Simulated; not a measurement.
# A defect in a wire: (4,0) BN nanotube, vacancy of one N

Wanted: the relaxed defect and the transmission past it, beside the channels of the perfect wire.

Program: an electronic-structure code. Level of theory: DFT PBE, plane waves, PAW; relaxation of a wire's period, in the first sound run; inputs show where later runs differ. Results are calculated unless marked as measured.

## (1) Starting point

The cell holds 16 atoms: 8 B and 8 N. Its edges and angles: a = 9.998 Å, b = 9.998 Å, c = 4.350 Å, α = 90.0°, β = 90.0°, γ = 90.0°. Vacuum lies along a and b. The structure's axis is c.

Coordinates:

```cif
data_structure
_symmetry_space_group_name_H-M 'P 1'
_symmetry_Int_Tables_number 1
_cell_length_a 9.9980
_cell_length_b 9.9980
_cell_length_c 4.3500
_cell_angle_alpha 90.000
_cell_angle_beta 90.000
_cell_angle_gamma 90.000
_cell_volume 434.83
loop_
_atom_site_label
_atom_site_type_symbol
_atom_site_fract_x
_atom_site_fract_y
_atom_site_fract_z
_atom_site_occupancy
B1 B 0.34007 0.49999 0.00000 1
B2 B 0.49999 0.65990 0.00000 1
B3 B 0.49999 0.34007 0.00000 1
B4 B 0.65990 0.49999 0.00000 1
N5 N 0.34007 0.49999 0.33333 1
N6 N 0.49999 0.65990 0.33333 1
N7 N 0.49999 0.34007 0.33333 1
N8 N 0.65990 0.49999 0.33333 1
B9 B 0.38691 0.61306 0.50000 1
B10 B 0.38691 0.38691 0.50000 1
B11 B 0.61306 0.61306 0.50000 1
B12 B 0.61306 0.38691 0.50000 1
N13 N 0.38691 0.61306 0.83333 1
N14 N 0.38691 0.38691 0.83333 1
N15 N 0.61306 0.61306 0.83333 1
N16 N 0.61306 0.38691 0.83333 1
```

## (2) Relaxation of atoms and period

Band widths follow the bond lengths, so the wire is relaxed first. The atoms and the third cell vector are free; the box across stays fixed as vacuum. A Fermi-Dirac smearing is set since the result may be a metal. The pressure printed is a third of the stress's trace over the whole box, vacuum included; only the stress along the axis is relaxed.

Contents of input.yaml:

```yaml
crystal:
  lattice:
    - [9.998, 0.0, 0.0]
    - [0.0, 9.998, 0.0]
    - [0.0, 0.0, 4.35]
  atoms:
    - { symbol: B, position: [0.340068014, 0.499985377, 0.0] }
    - { symbol: B, position: [0.499985377, 0.65990274, 0.0] }
    - { symbol: B, position: [0.499985377, 0.340068014, 0.0] }
    - { symbol: B, position: [0.65990274, 0.499985377, 0.0] }
    - { symbol: "N", position: [0.340068014, 0.499985377, 0.333333333] }
    - { symbol: "N", position: [0.499985377, 0.65990274, 0.333333333] }
    - { symbol: "N", position: [0.499985377, 0.340068014, 0.333333333] }
    - { symbol: "N", position: [0.65990274, 0.499985377, 0.333333333] }
    - { symbol: B, position: [0.386906725, 0.613064029, 0.5] }
    - { symbol: B, position: [0.386906725, 0.386906725, 0.5] }
    - { symbol: B, position: [0.613064029, 0.613064029, 0.5] }
    - { symbol: B, position: [0.613064029, 0.386906725, 0.5] }
    - { symbol: "N", position: [0.386906725, 0.613064029, 0.833333333] }
    - { symbol: "N", position: [0.386906725, 0.386906725, 0.833333333] }
    - { symbol: "N", position: [0.613064029, 0.613064029, 0.833333333] }
    - { symbol: "N", position: [0.613064029, 0.386906725, 0.833333333] }
kpoints:
  mp_grid: { grid: [1, 1, 19] }
scf:
  occupations: { method: fermi_dirac, width: 0.05 }
hamiltonian:
  xc: pbe
relax:
  cell: { fix: [a, b, alpha, beta, gamma] }
  max_steps: 60
```

Run with:

```sh
> dft run input.yaml --threads 4 --pin off --max-ram 16384MiB --backend cpu --events-out ev --progress --plain --runs-dir out
```

Numbers of over 12 decimals in the logs are rounded to 6 here.

The log of the run:

```text
Engine: dft, aarch64-unknown-linux-gnu
Pseudopotentials: kind: paw
Pseudopotential: B, paw, valence charge 3, recommended cutoff 420 eV (normal), B.paw
Pseudopotential: N, paw, valence charge 5, recommended cutoff 420 eV (normal), N.paw
Functional definition: PBE
  parameter kappa = 0.804
  parameter beta = 0.066725
  exchange = pbe_x(kappa = kappa, mu = beta*pi^2/3)
  correlation = pbe_c(beta = beta)
Crystal: 16 atoms, lattice volume = 434.826 Å³
Basis set: ecut = 420 eV, 8499 PW (Γ), exchange–correlation on 144×144×60 points (8 copies of the dense FFT grid, shifted against one another)
Bands: 48, of which v1, the nominal top of the filled ones, is band 32 counted from 1 (31 counted from 0)
Symmetry: 8 space group operations
Space group: P4mm (ITA 99), of the structure as read, at distance tolerance 7.6e-5 Å
k-points: 10 of 19 (time reversal used)
Non-local potential: B, projectors of the file, l = 0: 2, l = 1: 2, l = 2: 1
Non-local potential: N, projectors of the file, l = 0: 2, l = 1: 2, l = 2: 1
PAW form: soft (Blöchl's): semilocal exchange-correlation on the pseudo side does not see the compensation charge
PAW one-centre angular grid: B, 110 points (default); XC on 64 Gauss nodes
PAW one-centre angular grid: N, 110 points (default); XC on 64 Gauss nodes
Initial density: superposition of atomic densities (neutral atoms: chi_scale 0, normalization atom), corrected by the library's trained network
Initial wavefunctions: pseudopotential atomic-orbital guess
Functional: x = pbe(κ = 0.804, μ = 0.219515), c = pbe(β = 0.066725)
SCF iter   1: F=—  HF=-4327.989546 eV  |F-HF|=—  |Δ(HF+E_count)|=         —  Δρ=7.89e-3  dr2=1.62e-1  ethr=1.77e-3  ⟨swp⟩=10.7  Hψ=3129  notcnv=0  defer=56
preconditioner: auto → Resta (q_TF=auto, 1.982 Å⁻¹)  ε∞=2.1  [insulator: Δε(μ)=1.440 eV  Ē_g=13.836 eV  σ=0.050 eV  W_gap=1.00  n_scr=54 (ndim 8)  ℏωp=14.2 eV  f_vac=0.642  D(μ)=0.00/eV (n_scr^D=0)  ε∞_Penn≈2.1  vacuum switching on, ρ_ref=1.4e-2 e/Å³]
SCF iter   2: F=—  HF=-4327.967031 eV  |F-HF|=—  |Δ(HF+E_count)|=   2.25e-2  Δρ=3.47e-3  dr2=2.31e-2  ethr=2.53e-4  ⟨swp⟩=3.1  Hψ=969  notcnv=0  defer=71
SCF iter   3: F=—  HF=-4327.967658 eV  |F-HF|=—  |Δ(HF+E_count)|=   6.27e-4  Δρ=1.39e-3  dr2=4.58e-3  ethr=3.60e-5  ⟨swp⟩=2.6  Hψ=782  notcnv=0  defer=71
SCF iter   4: F=—  HF=-4327.968549 eV  |F-HF|=—  |Δ(HF+E_count)|=   8.91e-4  Δρ=1.56e-4  dr2=8.94e-5  ethr=7.15e-6  ⟨swp⟩=3.5  Hψ=820  notcnv=0  defer=71
SCF iter   5: F=—  HF=-4327.968807 eV  |F-HF|=—  |Δ(HF+E_count)|=   2.57e-4  Δρ=4.66e-5  dr2=8.63e-6  ethr=1.40e-7  ⟨swp⟩=2.1  Hψ=788  notcnv=0  defer=71
SCF iter   6: F=—  HF=-4327.968811 eV  |F-HF|=—  |Δ(HF+E_count)|=   4.49e-6  Δρ=1.84e-5  dr2=1.49e-6  ethr=1.35e-8  ⟨swp⟩=2.0  Hψ=721  notcnv=0  defer=71
SCF iter   7: F=—  HF=-4327.968811 eV  |F-HF|=—  |Δ(HF+E_count)|=   1.79e-7  Δρ=6.03e-6  dr2=1.15e-7  ethr=2.33e-9  ⟨swp⟩=2.0  Hψ=703  notcnv=0  defer=71
SCF iter   8: F=-4327.968811 eV  HF=-4327.968811 eV  |F-HF|=2.78e-9  |Δ(HF+E_count)|=   7.61e-8  Δρ=1.04e-6  dr2=3.12e-9  ethr=1.56e-10  ⟨swp⟩=4.0  Hψ=1476  notcnv=0
SCF 1 converged in 8 iterations: F = -4327.968811 eV  dr2 = 3.12e-9
  greatest PAW one-centre occupation: 0.802 electrons in one spin orbital (limit 2), on the N atom at site 7 (counted from 0), in its partial waves of l = 0
relax step   1: F+E_penalty+E_count = -4327.96881105 eV  Δ(F+E_penalty+E_count) = +0.000e0 eV  max|allowed force component| = 4.552e0 eV/Å  Δτ_max = 0.0000 Å  P = +6.564 GPa  Ω = 434.826 Å³  fix = [a, b, alpha, beta, gamma]  reactions: a +10.074, b +10.074 GPa  (8 SCF iters, dr2 threshold 1.00e-7 eV, accepted)
Crystal: 16 atoms, lattice volume = 428.811 Å³
Basis set: ecut = 420 eV, 8315 PW (Γ), exchange–correlation on 144×144×60 points (8 copies of the dense FFT grid, shifted against one another)
Initial density: handed on by an earlier stage of this run
Initial wavefunctions: those handed on with the density
iter 1 solved again at ethr=3.05e-3 eV; its pass at ethr=3.10e-3 eV (dr2=1.95e0 eV) is discarded
SCF iter   1: F=—  HF=-4331.407024 eV  |F-HF|=—  |Δ(HF+E_count)|=         —  Δρ=1.83e-2  dr2=1.92e0  ethr=3.05e-3  ⟨swp⟩=2.4  Hψ=2237  notcnv=0
preconditioner: auto → Resta (q_TF=auto, 1.987 Å⁻¹)  ε∞=2.1  [insulator: Δε(μ)=1.792 eV  Ē_g=13.546 eV  σ=0.050 eV  W_gap=1.00  n_scr=54 (ndim 8)  ℏωp=14.3 eV  f_vac=0.624  D(μ)=0.00/eV (n_scr^D=0)  ε∞_Penn≈2.1  vacuum switching on, ρ_ref=1.3e-2 e/Å³]
SCF iter   2: F=—  HF=-4330.815896 eV  |F-HF|=—  |Δ(HF+E_count)|=   5.91e-1  Δρ=5.67e-3  dr2=7.56e-2  ethr=3.01e-3  ⟨swp⟩=3.2  Hψ=1017  notcnv=0
SCF iter   3: F=—  HF=-4330.803202 eV  |F-HF|=—  |Δ(HF+E_count)|=   1.27e-2  Δρ=1.95e-3  dr2=1.01e-2  ethr=1.18e-4  ⟨swp⟩=3.2  Hψ=958  notcnv=0  defer=9
SCF iter   4: F=—  HF=-4330.803080 eV  |F-HF|=—  |Δ(HF+E_count)|=   1.22e-4  Δρ=7.85e-4  dr2=1.49e-3  ethr=1.57e-5  ⟨swp⟩=2.6  Hψ=749  notcnv=0  defer=9
SCF iter   5: F=—  HF=-4330.803278 eV  |F-HF|=—  |Δ(HF+E_count)|=   1.97e-4  Δρ=1.18e-4  dr2=3.49e-5  ethr=2.33e-6  ⟨swp⟩=2.0  Hψ=773  notcnv=0  defer=9
SCF iter   6: F=—  HF=-4330.803298 eV  |F-HF|=—  |Δ(HF+E_count)|=   2.05e-5  Δρ=1.87e-5  dr2=2.46e-6  ethr=5.45e-8  ⟨swp⟩=2.0  Hψ=779  notcnv=0  defer=9
SCF iter   7: F=-4330.803298 eV  HF=-4330.803298 eV  |F-HF|=1.88e-8  |Δ(HF+E_count)|=   5.51e-7  Δρ=2.82e-6  dr2=2.26e-8  ethr=2.50e-9  ⟨swp⟩=5.0  Hψ=1613  notcnv=0
SCF 2 converged in 7 iterations: F = -4330.803298 eV  dr2 = 2.26e-8
  greatest PAW one-centre occupation: 0.795 electrons in one spin orbital (limit 2), on the N atom at site 5 (counted from 0), in its partial waves of l = 0
relax step   2: F+E_penalty+E_count = -4330.80329760 eV  Δ(F+E_penalty+E_count) = -2.834e0 eV  max|allowed force component| = 1.473e0 eV/Å  Δτ_max = 0.1238 Å  P = +2.083 GPa  Ω = 428.811 Å³  energy of the carried Pulay correction = +7.240e-3 eV  fix = [a, b, alpha, beta, gamma]  reactions: a +3.202, b +3.202 GPa  (7 SCF iters, dr2 threshold 1.60e-6 eV, accepted)
Crystal: 16 atoms, lattice volume = 426.959 Å³
Basis set: ecut = 420 eV, 8299 PW (Γ), exchange–correlation on 144×144×60 points (8 copies of the dense FFT grid, shifted against one another)
iter 1 solved again at ethr=6.34e-4 eV; its pass at ethr=3.10e-3 eV (dr2=4.05e-1 eV) is discarded
SCF iter   1: F=—  HF=-4331.281143 eV  |F-HF|=—  |Δ(HF+E_count)|=         —  Δρ=7.66e-3  dr2=4.03e-1  ethr=6.34e-4  ⟨swp⟩=3.0  Hψ=2041  notcnv=0
[...]
relax step   4: F+E_penalty+E_count = -4331.16248440 eV  Δ(F+E_penalty+E_count) = -9.100e-3 eV  max|allowed force component| = 9.697e-2 eV/Å  Δτ_max = 0.0072 Å  P = +0.045 GPa  Ω = 426.770 Å³  energy of the carried Pulay correction = +9.720e-3 eV  fix = [a, b, alpha, beta, gamma]  reactions: a +0.135, b +0.135 GPa  (4 SCF iters, dr2 threshold 1.60e-6 eV, accepted)
[...]
relax step   5: F+E_penalty+E_count = -4331.16316969 eV  Δ(F+E_penalty+E_count) = -6.853e-4 eV  max|allowed force component| = 8.866e-2 eV/Å  Δτ_max = 0.0034 Å  P = +0.082 GPa  Ω = 426.688 Å³  energy of the carried Pulay correction = +9.820e-3 eV  fix = [a, b, alpha, beta, gamma]  reactions: a +0.045, b +0.045 GPa  (5 SCF iters, dr2 threshold 5.88e-7 eV, accepted)
[...]
relax step   6: F+E_penalty+E_count = -4331.16412642 eV  Δ(F+E_penalty+E_count) = -9.567e-4 eV  max|allowed force component| = 1.394e-3 eV/Å  Δτ_max = 0.0017 Å  P = +0.003 GPa  Ω = 426.686 Å³  energy of the carried Pulay correction = +9.823e-3 eV  fix = [a, b, alpha, beta, gamma]  reactions: a +0.008, b +0.008 GPa  (4 SCF iters, dr2 threshold 4.91e-7 eV, accepted)
[...]
relax step   7: F+E_penalty+E_count = -4331.15583391 eV  Δ(F+E_penalty+E_count) = +8.293e-3 eV  max|allowed force component| = 1.278e-3 eV/Å  Δτ_max = 0.0000 Å  P = -0.016 GPa  Ω = 426.686 Å³  fix = [a, b, alpha, beta, gamma]  reactions: a +0.007, b +0.007 GPa  stress off target by 6.34e-2 GPa on what of the cell is left free  SCF on the basis re-selected at this cell (its energy is not comparable with the rows above)  (5 SCF iters)
[...]
relax step   8: F+E_penalty+E_count = -4331.15603089 eV  Δ(F+E_penalty+E_count) = -1.970e-4 eV  max|allowed force component| = 5.762e-4 eV/Å  Δτ_max = 0.0002 Å  P = +0.011 GPa  Ω = 426.538 Å³  energy of the carried Pulay correction = +1.767e-4 eV  fix = [a, b, alpha, beta, gamma]  reactions: a +0.005, b +0.005 GPa  (5 SCF iters, dr2 threshold 1.00e-8 eV, accepted)
iter 1 solved again at ethr=1.23e-7 eV; its pass at ethr=3.10e-3 eV (dr2=7.89e-5 eV) is discarded
SCF iter   1: F=—  HF=-4331.155470 eV  |F-HF|=—  |Δ(HF+E_count)|=         —  Δρ=2.08e-6  dr2=2.74e-9  ethr=1.23e-7  ⟨swp⟩=8.6  Hψ=5164  notcnv=0  defer=2
eigensolver tolerance schedule: the retry pair's looser diagonalisation over-reported the residual by 28834.88 of it (diagonalisation noise at an unbounded share of the residual, at the tolerance the schedule requests for it); recorded, not acted on — ethr = c·dr2/N_el stays at c = 1.0e-1
preconditioner: auto → Resta (q_TF=auto, 1.989 Å⁻¹)  ε∞=2.1  [insulator: Δε(μ)=1.832 eV  Ē_g=13.730 eV  σ=0.050 eV  W_gap=1.00  n_scr=62 (ndim 8)  ℏωp=14.4 eV  f_vac=0.626  D(μ)=0.00/eV (n_scr^D=0)  ε∞_Penn≈2.1  vacuum switching on, ρ_ref=1.4e-2 e/Å³]
SCF iter   2: F=—  HF=-4331.155833 eV  |F-HF|=—  |Δ(HF+E_count)|=   3.63e-4  Δρ=1.21e-6  dr2=1.30e-9  ethr=4.28e-12  ⟨swp⟩=4.0  Hψ=1423  notcnv=0  defer=1
SCF iter   3: F=—  HF=-4331.155833 eV  |F-HF|=—  |Δ(HF+E_count)|=   2.04e-9  Δρ=5.81e-7  dr2=1.97e-10  ethr=2.03e-12  ⟨swp⟩=2.2  Hψ=732  notcnv=0  defer=1
SCF iter   4: F=-4331.155833 eV  HF=-4331.155833 eV  |F-HF|=9.09e-11  |Δ(HF+E_count)|=  5.86e-10  Δρ=1.88e-7  dr2=2.59e-11  ethr=1.00e-12  ⟨swp⟩=4.0  Hψ=1477  notcnv=0
SCF 9 converged in 4 iterations: F = -4331.155833 eV  dr2 = 2.59e-11
relax step   9: F+E_penalty+E_count = -4331.15583257 eV  Δ(F+E_penalty+E_count) = +1.983e-4 eV  max|allowed force component| = 5.631e-4 eV/Å  Δτ_max = 0.0000 Å  P = +0.010 GPa  Ω = 426.538 Å³  fix = [a, b, alpha, beta, gamma]  reactions: a +0.005, b +0.005 GPa  stress off target by 2.08e-2 GPa on what of the cell is left free  SCF on the basis re-selected at this cell (its energy is not comparable with the rows above)  (4 SCF iters)
basis re-selected at this cell: Δ(F+E_penalty+E_count) = +1.983e-4 eV, ΔP = -0.000 GPa vs the last step (what re-selecting the basis moved, of the pressure what is left beyond the Pulay correction that the steps carried, after the strain that the cell walked since its last selection, with what the two solves' SCF thresholds leave and, on support functions, any second-order correction that the steps lacked; it is no m [...]
SCF converged after 4 iterations
Free energy (F): -4331.155833 eV
Harris-Foulkes:  -4331.155833 eV  (|F-HF|=9.09e-11)
Internal energy: -4331.155833 eV  (E = F + TS)
E sigma→0 (E₀):  -4331.155833 eV
Entropy (-TS):   -0.000000 eV (-0.000 meV/atom)
Fermi energy:    -1.732902 eV
--- Per-component energies (eV) ---
  E_band       = -614.065434
  E_kinetic    = 1455.944034
  E_local      = -12746.136315  (includes V_loc(G=0)·N_el)
  E_nonlocal   = 461.019775
  E_hartree    = 5653.400231
  E_xc         = -734.657777
  E_vxc        = -911.299048  (∫ρ·V_xc dr)
  E_paw        = -1652.361639  (= ΣΔE_a)
  E_vpaw       = -180.394859  (= ΣTr[D̂ρ^β])
  E_aug_tail   = 0.000797  (compensation charges beyond the density's cutoff)
  E_ewald      = 3231.635062
  E_smearing   = -0.000000  (= −TS)
  E_closure    = -0.000000  (closes the sum)
  Σ components = -4331.155833   (vs F -4331.155833, Δ=0.00e0)
--- Forces (eV/Å), atoms counted from 1 ---
  atom   1  B     -0.00050184     0.00000000    -0.00024093
  atom   2  B      0.00000000     0.00050184    -0.00024093
  atom   3  B      0.00000000    -0.00050184    -0.00024093
  atom   4  B      0.00050184     0.00000000    -0.00024093
  atom   5  N     -0.00021546    -0.00000000     0.00034116
  atom   6  N     -0.00000000     0.00021546     0.00034116
  atom   7  N     -0.00000000    -0.00021546     0.00034116
  atom   8  N      0.00021546    -0.00000000     0.00034116
  atom   9  B     -0.00027817     0.00027817    -0.00056267
  atom  10  B     -0.00027817    -0.00027817    -0.00056267
  atom  11  B      0.00027817     0.00027817    -0.00056267
  atom  12  B      0.00027817    -0.00027817    -0.00056267
  atom  13  N     -0.00016530     0.00016530     0.00046421
  atom  14  N     -0.00016530    -0.00016530     0.00046421
  atom  15  N      0.00016530     0.00016530     0.00046421
  atom  16  N      0.00016530    -0.00016530     0.00046421
  max |Σ_I F_I| component: 7.09e-6 eV/Å
--- Stress (GPa, compression-positive) ---
        0.005310       0.000000      -0.000000
        0.000000       0.005310      -0.000000
       -0.000000      -0.000000       0.020836
  P = ⅓ Tr σ = 0.0105 GPa (0.105 kbar)
--- Relaxed structure (7 steps of the walk, 7 accepted, 2 SCFs on fresh bases) ---
  F+E_penalty+E_count = -4331.15583257 eV   max|allowed force component| = 5.631e-4 eV/Å   (the final SCF, on the basis selected at the relaxed cell)
  cell:  # Å, volume = 426.5382 Å³
    - [9.998, 0.0, 0]
    - [0.0, 9.998, 0.0]
    - [0, 0.0, 4.267089]
  atoms:
    - { symbol: B, position: [0.337209, 0.499985, -0.000934364] }
    - { symbol: B, position: [0.499985, 0.662762, -0.000934364] }
    - { symbol: B, position: [0.499985, 0.337209, -0.000934364] }
    - { symbol: B, position: [0.662762, 0.499985, -0.000934364] }
    - { symbol: N, position: [0.321583, 0.499985, 0.334249] }
    - { symbol: N, position: [0.499985, 0.678388, 0.334249] }
    - { symbol: N, position: [0.499985, 0.321583, 0.334249] }
    - { symbol: N, position: [0.678388, 0.499985, 0.334249] }
    - { symbol: B, position: [0.384873, 0.615097, 0.499104] }
    - { symbol: B, position: [0.384873, 0.384873, 0.499104] }
    - { symbol: B, position: [0.615097, 0.615097, 0.499104] }
    - { symbol: B, position: [0.615097, 0.384873, 0.499104] }
    - { symbol: N, position: [0.373824, 0.626146, 0.834248] }
    - { symbol: N, position: [0.373824, 0.373824, 0.834248] }
    - { symbol: N, position: [0.626146, 0.626146, 0.834248] }
    - { symbol: N, position: [0.626146, 0.373824, 0.834248] }
```

Run time: 31 s. Hardware: 4 threads of Arm Neoverse V2, shared host; peak memory 0.79 GiB; 2 min of CPU time.

The steps of the relaxation:

```
step  energy less that of the first step (eV)  largest force component (eV/Å)  pressure (GPa)  volume (Å³)
   1                                   0.0000                          4.5516            6.56       434.83
   2                                  -2.8345                          1.4729            2.08       428.81
   3                                  -3.1846                          0.1611            0.39       426.96
   4                                  -3.1937                          0.0970            0.05       426.77
   5                                  -3.1944                          0.0887            0.08       426.69
   6                                  -3.1953                          0.0014            0.00       426.69
  7*                                  -3.1870                          0.0013           -0.02       426.69
   8                                  -3.1872                          0.0006            0.01       426.54
  9*                                  -3.1870                          0.0006            0.01       426.54
```

Relaxation steps marked * repeat the geometry before them on a plane-wave basis chosen anew for their cell, so energy and pressure can jump there.

The run keeps the 8 symmetry operations that it works with, so distortions that break them were not tested.

```
cell as run  before  after  change
      c (Å)   4.350  4.267  -1.9 %
```

The atoms that moved most (Å, along periodic axes as changes of fractional coordinates times the final cell, across vacuum about the mean position):

```
atom      dx      dy     dz  length
 N15   0.131   0.131  0.004   0.185
 N13  -0.131   0.131  0.004   0.185
 N16   0.131  -0.131  0.004   0.185
 N14  -0.131  -0.131  0.004   0.185
  N6   0.000   0.185  0.004   0.185
  N8   0.185   0.000  0.004   0.185
  N5  -0.185   0.000  0.004   0.185
  N7   0.000  -0.185  0.004   0.185
```

Final coordinates:

```xyz
16
Lattice="9.9980 0.0000 0.0000 0.0000 9.9980 0.0000 0.0000 0.0000 4.2671" Properties=species:S:1:pos:R:3
B     3.3714    4.9989   -0.0040
B     4.9989    6.6263   -0.0040
B     4.9989    3.3714   -0.0040
B     6.6263    4.9989   -0.0040
N     3.2152    4.9989    1.4263
N     4.9989    6.7825    1.4263
N     4.9989    3.2152    1.4263
N     6.7825    4.9989    1.4263
B     3.8480    6.1497    2.1297
B     3.8480    3.8480    2.1297
B     6.1497    6.1497    2.1297
B     6.1497    3.8480    2.1297
N     3.7375    6.2602    3.5598
N     3.7375    3.7375    3.5598
N     6.2602    6.2602    3.5598
N     6.2602    3.7375    3.5598
```

This step gave:

- cell length along the wire: 4.267 Å

The cell's length comes to 4.267 Å with spin left out.

[end of part 1 of 5]

[Logs are printed without paths, hosts, clocks, repeated set-up lines and the standing remarks that a program may print on its own settings, such as how far it seeks lower states.]

[Hosts, paths, dates, database ids (printed as entryN), source tags and the programs' standing remarks are cut or masked in the printed files.]
